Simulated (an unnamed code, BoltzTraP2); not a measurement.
**TlAgCl2 (invented, alpha-NaFeO2 type): band edges, effective masses and transport**

How do electrons and holes move in TlAgCl2 (invented, alpha-NaFeO2 type)? Find the band edges, their curvature and the transport coefficients against doping.

Program: the unnamed code. Level of theory: DFT PBEsol, scalar-relativistic, plane waves, PAW. Results are calculated unless marked as measured.

This is a report of a sequence of runs, with most program output left out.

## (1) Set-up

Symmetry: R-3m, No. 166, trigonal system. Conventional cell: a = 4.434 Å, b = 4.434 Å, c = 21.720 Å, α = 90.00°, β = 90.00°, γ = 120.00°. Nearest to Ag lie 6 Cl at 3.13 to 3.14 Å. Nearest to Tl lie 6 Cl at 3.13 to 3.14 Å. Cl has 3 Ag at 3.13 to 3.14 Å and 3 Tl at 3.13 to 3.14 Å nearest. Farther neighbours and most contacts between anions are not listed.

## (2) A first look on a coarse mesh

A cheap first run: it tells metal from semiconductor and sets the mesh and the occupations of what follows.

File input.yaml:

```yaml
crystal:
  lattice:
    - [2.21678, 1.279858, 7.239972]
    - [-2.21678, 1.279858, 7.239972]
    - [0.0, -2.559717, 7.239972]
  atoms:
    - { symbol: Ag, position: [1.0, 0.0, 0.0] }
    - { symbol: Tl, position: [0.5, 0.5, 0.5] }
    - { symbol: Cl, position: [0.25, 0.25, 0.25] }
    - { symbol: Cl, position: [0.75, 0.75, 0.75] }
kpoints:
  mp_grid: { grid: [6, 6, 6] }
hamiltonian:
  xc: pbesol
scf:
  occupations: { method: gaussian, width: 0.1 }
output:
  forces: true
  stress: true
  eigenvalues: true
```

Run with:

```sh
$ dft run input.yaml --threads 2 --pin off --max-ram 5120MiB --backend cpu --events-out ev --progress --plain --runs-dir out
```

Run time: 2.5 s. Hardware: 2 threads of Intel Xeon Platinum 8488C (Sapphire Rapids), shared host; peak memory 0.49 GiB.

Numbers from this step:

| Item | Value |
| --- | --- |
| free energy | -20941.3730 eV |
| pressure | -3.661 GPa |
| energy per atom | -5235.3432 eV |
| volume per atom | 30.81 Å³ |
| VBM k | 0, 0.1667, -0.3333 |
| CBM k | -0.5, -0.5, -0.5 |
| gap on the ground-state mesh | 1.818 eV |
| direct gap on the ground-state mesh | 2.169 eV |

Force by atom:

| atom | x (eV/Å) | y (eV/Å) | z (eV/Å) | size |
| --- | --- | --- | --- | --- |
| Ag1 | 0.000 | 0.000 | 0.000 | 0.000 |
| Tl2 | 0.000 | 0.000 | 0.000 | 0.000 |
| Cl3 | 0.000 | 0.000 | 0.800 | 0.800 |
| Cl4 | 0.000 | 0.000 | -0.800 | 0.800 |

The cell starts stretched (-3.7 GPa), and the mesh shows a gap of 1.82 eV.

## (3) Rough relaxation

The start is far from rest, so a rough relaxation on the coarse mesh comes first.

Edit input.yaml of step 2 so:

```diff
@@ -20 +20,6 @@
   eigenvalues: true
+relax:
+  adjacent_minimum: "off"
+  f_tol: 0.05
+  max_steps: 80
+  cell: { stress_tol: 0.5 }
```

It took 13 s on 2 threads; peak memory 0.51 GiB; 24 s of CPU time.

The steps of the relaxation:

| step | energy less that of the first step (eV) | largest force component (eV/Å) | pressure (GPa) | volume (Å³) |
| --- | --- | --- | --- | --- |
| 1 | 0.0000 | 0.7999 | -3.66 | 123.25 |
| 2 | -0.4779 | 0.4806 | -3.20 | 113.05 |
| 3 | -0.7144 | 0.1807 | 0.30 | 99.15 |
| 4 | -0.7207 | 0.0359 | -0.26 | 100.43 |
| 5* | -0.7185 | 0.0358 | -0.27 | 100.43 |

Relaxation steps marked * repeat the geometry before them on a plane-wave basis chosen anew for their cell, so energy and pressure can jump there.

Forces are held to the 12 operations that the run works with; a distortion that breaks them can't arise in this run.

| conventional cell, symmetrised | before | after | change |
| --- | --- | --- | --- |
| a (Å) | 4.434 | 4.123 | -7.0 % |
| b (Å) | 4.434 | 4.123 | -7.0 % |
| c (Å) | 21.720 | 20.462 | -5.8 % |
| volume (Å³/atom) | 30.81 | 25.11 | -18.5 % |

The atoms that moved most (Å, as changes of fractional coordinates times the final cell):

| atom | dx | dy | dz | length |
| --- | --- | --- | --- | --- |
| Cl3 | 0.000 | 0.000 | 0.323 | 0.323 |
| Cl4 | 0.000 | 0.000 | -0.323 | 0.323 |

Final coordinates:

```cif
data_structure
_symmetry_space_group_name_H-M 'P 1'
_symmetry_Int_Tables_number 1
_cell_length_a 7.2241
_cell_length_b 7.2241
_cell_length_c 7.2241
_cell_angle_alpha 33.164
_cell_angle_beta 33.164
_cell_angle_gamma 33.164
_cell_volume 100.43
loop_
_atom_site_label
_atom_site_type_symbol
_atom_site_fract_x
_atom_site_fract_y
_atom_site_fract_z
_atom_site_occupancy
Ag1 Ag 0.00000 0.00000 0.00000 1
Tl2 Tl 0.50000 0.50000 0.50000 1
Cl3 Cl 0.26577 0.26577 0.26577 1
Cl4 Cl 0.73423 0.73423 0.73423 1
```

This step gave:

| Property | Result |
| --- | --- |
| free energy | -20942.0915 eV |
| pressure | -0.2741 GPa |
| energy per atom | -5235.5229 eV |
| volume per atom | 25.11 Å³ |
| VBM k | 0.3333, 0.3333, -0.5 |
| gap on the ground-state mesh | 1.919 eV |
| direct gap on the ground-state mesh | 2.341 eV |

The relaxation ends with a largest force component of 0.036 eV/Å and a pressure of -0.27 GPa.

## (4) Relaxing the structure

Band edges move by tens of meV for each per cent of volume, so cell and ions are relaxed before anything is read from the bands.

File input.yaml:

```yaml
crystal:
  lattice:
    - [2.0616623838, 1.1903011752, 6.8205582878]
    - [-2.0616623838, 1.1903011752, 6.8205582878]
    - [0.0, -2.3806028215, 6.8205582056]
  atoms:
    - { symbol: Ag, position: [1.0, 0.0, 0.0] }
    - { symbol: Tl, position: [0.5, 0.5, 0.5] }
    - { symbol: Cl, position: [0.2657708555, 0.2657708555, 0.2657708555] }
    - { symbol: Cl, position: [0.7342291445, 0.7342291445, 0.7342291445] }
kpoints:
  mp_grid: { grid: [9, 9, 9] }
hamiltonian:
  xc: pbesol
scf:
  occupations: { method: gaussian, width: 0.02 }
output:
  forces: true
  stress: true
  eigenvalues: true
  write_density: true
  write_potential: true
  elf: true
  volumetric_format: npy
relax:
  adjacent_minimum: "off"
  f_tol: 0.005
  max_steps: 80
  cell: { stress_tol: 0.05 }
```

Wall time 24 s (2 threads); peak memory 0.59 GiB; 47 s of CPU time.

The steps of the relaxation:

| step | energy less that of the first step (eV) | largest force component (eV/Å) | pressure (GPa) | volume (Å³) |
| --- | --- | --- | --- | --- |
| 1 | 0.0000 | 0.0362 | -0.28 | 100.43 |
| 2 | -0.0013 | 0.0036 | -0.03 | 99.77 |
| 3 | -0.0017 | 0.0027 | 0.04 | 99.58 |
| 4 | -0.0018 | 0.0000 | 0.03 | 99.57 |
| 5* | -0.0017 | 0.0000 | 0.03 | 99.57 |

Relaxation steps marked * repeat the geometry before them on a plane-wave basis chosen anew for their cell, so energy and pressure can jump there.

Forces are held to the 12 operations that the run works with; a distortion that breaks them can't arise in this run.

| conventional cell, symmetrised | before | after | change |
| --- | --- | --- | --- |
| a (Å) | 4.123 | 4.089 | -0.8 % |
| b (Å) | 4.123 | 4.089 | -0.8 % |
| c (Å) | 20.462 | 20.627 | +0.8 % |
| volume (Å³/atom) | 25.11 | 24.89 | -0.9 % |

Final coordinates:

```cif
data_structure
_symmetry_space_group_name_H-M 'P 1'
_symmetry_Int_Tables_number 1
_cell_length_a 7.2697
_cell_length_b 7.2697
_cell_length_c 7.2697
_cell_angle_alpha 32.670
_cell_angle_beta 32.670
_cell_angle_gamma 32.670
_cell_volume 99.57
loop_
_atom_site_label
_atom_site_type_symbol
_atom_site_fract_x
_atom_site_fract_y
_atom_site_fract_z
_atom_site_occupancy
Ag1 Ag 0.00000 0.00000 0.00000 1
Tl2 Tl 0.50000 0.50000 0.50000 1
Cl3 Cl 0.26598 0.26598 0.26598 1
Cl4 Cl 0.73402 0.73402 0.73402 1
```

Numbers from this step:

| Property | Result |
| --- | --- |
| free energy | -20942.0934 eV |
| pressure | 0.03425 GPa |
| energy per atom | -5235.5234 eV |
| volume per atom | 24.89 Å³ |
| VBM k | 0, 0.2222, -0.2222 |
| CBM k | 0.4444, 0.4444, 0.4444 |
| gap on the ground-state mesh | 1.904 eV |
| direct gap on the ground-state mesh | 2.374 eV |

Valence density in the ac plane of the cell as run, not the conventional one, at fractional y = 0.000, with atoms of Ag within 0.2 Å of it. It is the smooth field of the valence electrons, not physical close to the nuclei.

Values in e/Å³, 11 rows by 16 columns, each cell a mean:
```
14 12  4  0  0  0  0  0  0  0  0  0  0  0  1  5
 2  5  5  2  0  0  0  0  0  0  0  0  0  0  0  0
 0  0  1  1  0  0  0  0  0  0  0  0  0  0  0  0
 0  0  0  0  0  0  0  0  0  1  0  0  0  0  0  0
 0  0  0  0  0  0  0  0  0  0  1  0  0  0  0  0
 0  0  0  0  0  0  0  0  0  0  0  0  0  0  0  0
 0  0  0  0  0  1  1  0  0  0  0  0  0  0  0  0
 0  0  0  0  0  0  0  1  0  0  0  0  0  0  0  0
 0  0  0  0  0  0  0  0  0  0  0  0  1  2  1  0
 1  0  0  0  0  0  0  0  0  0  0  0  1  4  8  5
12  3  0  0  0  0  0  0  0  0  0  0  0  1  7 16
```
Columns run along a (7.3 Å), rows up along c (7.3 Å). Atoms in or near the plane, at fractional coordinates: Ag at (0.00, 0.00).

ELF in the ac plane of the cell as run, not the conventional one, at fractional y = 0.000, with atoms of Ag within 0.2 Å of it. It is the smooth field of the valence electrons, not physical close to the nuclei.

Ten even steps from '_' (0.02) to '@' (0.82), each cell a mean:
```
@@%%**--..__....__________________..==##
##%%##++::..::--::..________________::==
==**##**--....==++==::________________..
..--==++==::..--**##++::..______________
__..::----::..::**%%%%**--..____________
__..............==%%@@@@##--..__________
__::::::......__::**@@@@@@##--..________
__::==++==--..____--##@@@@@@##--..______
__..--**####++::____==%%@@@@@@**::______
____..++%%@@%%**--____==##@@@@%%++::____
______::**@@@@@@##--____--**%%%%##==..__
______..--##@@@@@@##--____::==****++::__
________..--##@@@@@@**::____..::--==--..
__________..--##@@@@%%++............::..
____________..--##@@@@##--....::::....__
______________..--**%%##==....--==--::..
..______________..::++**++::..--++**++--
==..________________..--==::..::==####**
**==..________________..::::....--**%%%%
@@**==..________________________..==##@@
```
Columns run along a (7.3 Å), rows up along c (7.3 Å). Atoms in or near the plane, at fractional coordinates: Ag at (0.00, 0.00).

Electrostatic potential energy in the ac plane of the cell as run, not the conventional one, at fractional y = 0.000, with atoms of Ag within 0.2 Å of it. With pseudopotentials it is smooth inside the atoms' cores, unlike the true potential.

Ten even steps from '_' (-26 eV) to '@' (11 eV), each cell a mean:
```
____..**@@@@@@@@@@@@@@@@@@@@@@@@@@%%==__
______::##@@@@@@@@@@@@@@@@@@@@@@@@@@%%==
++..__..++%%@@@@@@@@@@@@@@@@@@@@@@@@@@%%
%%**--::==##@@@@@@@@@@@@@@@@@@@@@@@@@@@@
@@@@##**++##%%@@@@@@@@@@@@@@@@@@@@@@@@@@
@@@@@@%%%%%%@@@@@@@@%%%%@@@@@@@@@@@@@@@@
@@@@@@@@@@@@@@@@@@@@%%##%%@@@@@@@@@@@@@@
@@@@@@@@@@@@@@@@@@@@@@%%##%%@@@@@@@@@@@@
@@@@@@@@@@@@@@@@@@@@@@@@%%##%%@@@@@@@@@@
@@@@@@@@@@%%%%@@@@@@@@@@@@%%%%@@@@@@@@@@
@@@@@@@@@@%%%%%%@@@@@@@@@@@@@@@@@@@@@@@@
@@@@@@@@@@@@%%##%%@@@@@@@@@@@@@@@@@@@@@@
@@@@@@@@@@@@@@%%##%%@@@@@@@@@@@@@@@@@@@@
@@@@@@@@@@@@@@@@%%%%%%@@@@@@@@%%@@@@@@@@
@@@@@@@@@@@@@@@@@@%%%%@@@@@@%%####%%@@@@
@@@@@@@@@@@@@@@@@@@@@@@@@@@@%%++==++##@@
%%@@@@@@@@@@@@@@@@@@@@@@@@@@%%**::..::**
++%%@@@@@@@@@@@@@@@@@@@@@@@@@@##--____..
__==%%@@@@@@@@@@@@@@@@@@@@@@@@@@**..____
____++%%@@@@@@@@@@@@@@@@@@@@@@@@%%++____
```
Columns run along a (7.3 Å; values clipped at the 3rd and 97th percentile), rows up along c (7.3 Å). Atoms in or near the plane, at fractional coordinates: Ag at (0.00, 0.00).

## (5) Tight relaxation

The runs that follow take small differences, which need a base closer to rest than an ordinary relaxation gives.

File input.yaml:

```yaml
crystal:
  lattice:
    - [2.0445934144, 1.1804463999, 6.8756390174]
    - [-2.0445934144, 1.1804463999, 6.8756390174]
    - [0.0, -2.3608932747, 6.8756389358]
  atoms:
    - { symbol: Ag, position: [1.0, 0.0, 0.0] }
    - { symbol: Tl, position: [0.5, 0.5, 0.5] }
    - { symbol: Cl, position: [0.2659846802, 0.2659846802, 0.2659846802] }
    - { symbol: Cl, position: [0.7340153198, 0.7340153198, 0.7340153198] }
kpoints:
  mp_grid: { grid: [9, 9, 9] }
hamiltonian:
  xc: pbesol
scf:
  occupations: { method: fixed }
output:
  forces: true
  stress: true
  eigenvalues: true
relax:
  adjacent_minimum: "off"
  f_tol: 0.001
  max_steps: 60
  cell: { stress_tol: 0.01 }
```

Elapsed: 14 s, on 2 threads; peak memory 0.58 GiB.

Little changed from the start: no atom moved by 0.005 Å and no cell edge by 0.1 %.

Numbers from this step:

```
free energy                         : -20942.0935 eV
pressure                            : 0.002327 GPa
volume per atom                     : 24.91 Å³
gap on the ground-state mesh        : 1.905 eV
direct gap on the ground-state mesh : 2.373 eV
```

## (6) Band mesh and path

A mesh of 18×18×18 points at fixed density shows where the extrema lie and feeds the interpolation.

File input.yaml:

```yaml
crystal:
  lattice:
    - [2.044887437, 1.1806161538, 6.8793416277]
    - [-2.044887437, 1.1806161538, 6.8793416277]
    - [0.0, -2.3612327829, 6.8793415461]
  atoms:
    - { symbol: Ag, position: [1.0, 0.0, 0.0] }
    - { symbol: Tl, position: [0.5, 0.5, 0.5] }
    - { symbol: Cl, position: [0.2659828981, 0.2659828981, 0.2659828981] }
    - { symbol: Cl, position: [0.7340171019, 0.7340171019, 0.7340171019] }
kpoints:
  mp_grid: { grid: [9, 9, 9] }
  band_path:
    path:
      - [[0.0, 0.0, 0.0], [0.5, 0.5, 0.5], [0.81369826, 0.18630174, 0.5]]
      - [[0.5, -0.18630174, 0.18630174], [0.5, 0.0, 0.0], [0.0, 0.0, 0.0], [0.34315087, -0.34315087, 0.0]]
      - [[0.65684913, 0.0, 0.34315087], [0.5, 0.0, 0.5], [0.0, 0.0, 0.0]]
    npoints: 8
hamiltonian:
  xc: pbesol
scf:
  occupations: { method: gaussian, width: 0.01 }
  n_extra_bands: 10
output:
  eigenvalues: true
  boltztrap: { nscf_kmesh: [18, 18, 18] }
checkpoint:
  read: start.run
  write: ck
  compress: false
  write_wavefunctions: false
  write_every: 100000
```

The job ended after 26 s (2 threads; peak memory 1.1 GiB; 50 s of CPU time).

Electronic bands along the path, in eV, zero at the Fermi level of the run; v1 is the highest filled band, c1 the lowest empty one:

| point | v4 | v3 | v2 | v1 | c1 | c2 | c3 | c4 |
| --- | --- | --- | --- | --- | --- | --- | --- | --- |
| Γ | -3.14 | -2.58 | -1.34 | -1.34 | 2.08 | 3.13 | 4.82 | 4.82 |
| halfway | -2.77 | -2.26 | -1.38 | -1.38 | 1.46 | 3.75 | 5.07 | 5.07 |
| T | -2.71 | -1.67 | -1.42 | -1.42 | 0.92 | 4.38 | 5.45 | 5.45 |
| halfway | -2.68 | -2.46 | -1.69 | -1.27 | 2.69 | 2.88 | 3.59 | 4.70 |
| H2 | -2.77 | -2.62 | -1.89 | -1.46 | 2.13 | 2.27 | 3.95 | 4.36 |
| jump to H0 | -2.77 | -2.62 | -1.89 | -1.46 | 2.13 | 2.27 | 3.95 | 4.36 |
| halfway | -2.84 | -2.74 | -1.93 | -1.10 | 1.99 | 3.01 | 3.23 | 4.82 |
| L | -2.83 | -2.27 | -2.05 | -1.60 | 1.93 | 2.36 | 4.52 | 4.73 |
| halfway | -2.77 | -2.52 | -1.55 | -1.28 | 2.24 | 3.10 | 4.12 | 4.81 |
| Γ | -3.14 | -2.58 | -1.34 | -1.34 | 2.08 | 3.13 | 4.82 | 4.82 |
| halfway | -2.68 | -2.65 | -1.77 | -1.06 | 2.04 | 3.47 | 4.12 | 4.23 |
| S0 | -2.76 | -2.65 | -1.90 | -1.36 | 2.17 | 2.24 | 3.97 | 4.28 |
| jump to S2 | -2.76 | -2.65 | -1.90 | -1.36 | 2.17 | 2.24 | 3.97 | 4.28 |
| halfway | -2.90 | -2.46 | -1.74 | -1.68 | 1.46 | 3.02 | 4.09 | 4.10 |
| F | -2.95 | -2.74 | -1.59 | -1.39 | 1.04 | 3.80 | 3.81 | 4.08 |
| halfway | -2.77 | -2.02 | -1.92 | -1.57 | 1.78 | 3.36 | 4.79 | 4.86 |
| Γ | -3.14 | -2.58 | -1.34 | -1.34 | 2.08 | 3.13 | 4.82 | 4.82 |

The path shows an indirect gap of 1.87 eV (valence top between Γ and S0, conduction bottom at T). The least direct gap is 2.31 eV.

## (7) Search between mesh points

An extremum need not lie on a mesh point. Small steps around each candidate give slope and curvature, and a Newton step moves towards the true extremum.

input.yaml, the sections that differ from step 6:

```yaml
kpoints:
  mp_grid: { grid: [9, 9, 9] }
output:
  eigenvalues: true
  eigenstates:
    kpoints:
      - [0.0, 0.222222222, -0.222222222]
      - [0.016271967, 0.205950255, -0.222222222]
      - [0.009394623, 0.231616845, -0.241011472]
      - [0.054741604, 0.276963827, -0.167480618]
      - [0.01814902, 0.217359206, -0.235508228]
      - [0.004863016, 0.204073202, -0.208936216]
      - [0.050214178, 0.249424364, -0.183514063]
      - [-0.027202142, 0.172008044, -0.260930381]
      [... 30 more points cut here ...]
# crystal, hamiltonian, scf, checkpoint: as in step 6
```

Elapsed: 4.5 s, on 2 threads; peak memory 0.55 GiB.

## (8) Locating the extrema

input.yaml, the sections that differ from step 7:

```yaml
output:
  eigenvalues: true
  eigenstates:
    kpoints:
      - [0.0, 0.226986278, -0.226986278]
      - [0.005423989, 0.221562289, -0.226986278]
      - [0.003131541, 0.230117819, -0.233249362]
      - [0.018247201, 0.24523348, -0.208739077]
      - [0.006049673, 0.225365273, -0.231414947]
      - [0.001621005, 0.220936605, -0.22255761]
      - [0.016738059, 0.236053659, -0.214083559]
      - [-0.009067381, 0.210248219, -0.239888998]
      [... 30 more points cut here ...]
# crystal, kpoints, hamiltonian, scf, checkpoint: as in step 7
```

Run time: 4.6 s. Hardware: 2 threads; peak memory 0.55 GiB; 8.9 s of CPU time.

## (9) Effective masses

Central differences along 13 directions give the curvature at each extremum. Two step lengths are used, which the caption names.

input.yaml, the sections that differ from step 8:

```yaml
output:
  eigenvalues: true
  eigenstates:
    kpoints:
      - [-0.5, -0.5, -0.5]
      - [-0.497396368, -0.502603632, -0.5]
      - [-0.498496793, -0.498496793, -0.503006415]
      - [-0.49124095, -0.49124095, -0.49124095]
      - [-0.497096026, -0.500778118, -0.502125856]
      - [-0.499221882, -0.502903974, -0.497874144]
      - [-0.491965371, -0.495647462, -0.493806417]
      - [-0.504352538, -0.508034629, -0.506193583]
      [... 204 more points cut here ...]
# crystal, kpoints, hamiltonian, scf, checkpoint: as in step 8
```

It took 12 s on 2 threads; peak memory 0.64 GiB.

Numbers from this step:

| Property | Result |
| --- | --- |
| gap | 1.869 eV |
| least direct gap at the extrema | 2.341 eV |

Principal masses from central differences at 0.008 and 0.03 1/Å; none where several bands meet, where no mass tensor could be fitted or where the gap at the point is too small for a parabola. Band extrema:

| band | point | k1 | k2 | k3 | valleys in the zone | degeneracy | E - E_VBM (eV) | direct gap there (eV) | m1 (m_e) | m2 (m_e) | m3 (m_e) | DOS mass of one valley (m_e) | conductivity mass (m_e) | non-parabolicity (1/eV) |
| --- | --- | --- | --- | --- | --- | --- | --- | --- | --- | --- | --- | --- | --- | --- |
| conduction | T | -0.5 | -0.5 | -0.5 | 1 | 1 | 1.869 | 2.341 | 0.273 | 0.318 | 0.318 | 0.303 | 0.302 | - |
| conduction | F | 0 | -0.5 | -0.5 | 3 | 1 | 1.989 | 2.428 | 0.305 | 0.414 | 0.948 | 0.493 | 0.444 | - |
| valence | Γ-S_0 0.66 | 0 | 0.2273 | -0.2273 | 6 | 1 | 0 | 2.82 | 0.333 | 1.01 | 1.06 | 0.71 | 0.608 | - |
| valence | (0.3,0.3,0.5) | 0.3039 | 0.3039 | -0.4952 | 6 | 1 | -0.0488 | 3.228 | 0.329 | 1.19 | 1.61 | 0.856 | 0.665 | - |

Cartesian directions of the cell. Directional masses, by row:

| band | point | branch from the edge | offset from the edge (eV) | m along 100 (m_e) | m along 010 (m_e) | m along 001 (m_e) | m along 110 (m_e) | m along 101 (m_e) | m along 011 (m_e) | m along 111 (m_e) |
| --- | --- | --- | --- | --- | --- | --- | --- | --- | --- | --- |
| conduction | T | 1 | 0 | 0.318 | 0.318 | 0.273 | 0.318 | 0.294 | 0.294 | 0.302 |
| conduction | F | 1 | 0 | 0.549 | 0.451 | 0.368 | 0.597 | 0.322 | 0.339 | 0.344 |
| valence | Γ-S_0 0.66 | 1 | 0 | 0.563 | 0.799 | 0.523 | 0.509 | 0.366 | 0.477 | 0.347 |
| valence | (0.3,0.3,0.5) | 1 | 0 | 1.17 | 0.555 | 0.535 | 0.756 | 0.744 | 1.59 | 1.45 |

The refined gap is 1.869 eV, 36 meV under the value on the ground-state mesh, which misses an extremum. Spin–orbit coupling is left out, and with these heavy atoms it can move the edges and change the masses.

[end of part 1 of 2]

[Launcher and loader lines and one remark on files are left out of these logs.]

[Logs are printed without paths, hosts, clocks, repeated set-up lines and the standing remarks that a program may print on its own settings, such as how far it seeks lower states.]

[Hosts, paths, dates, database ids (printed as entryN), source tags and the programs' standing remarks are cut or masked in the printed files.]
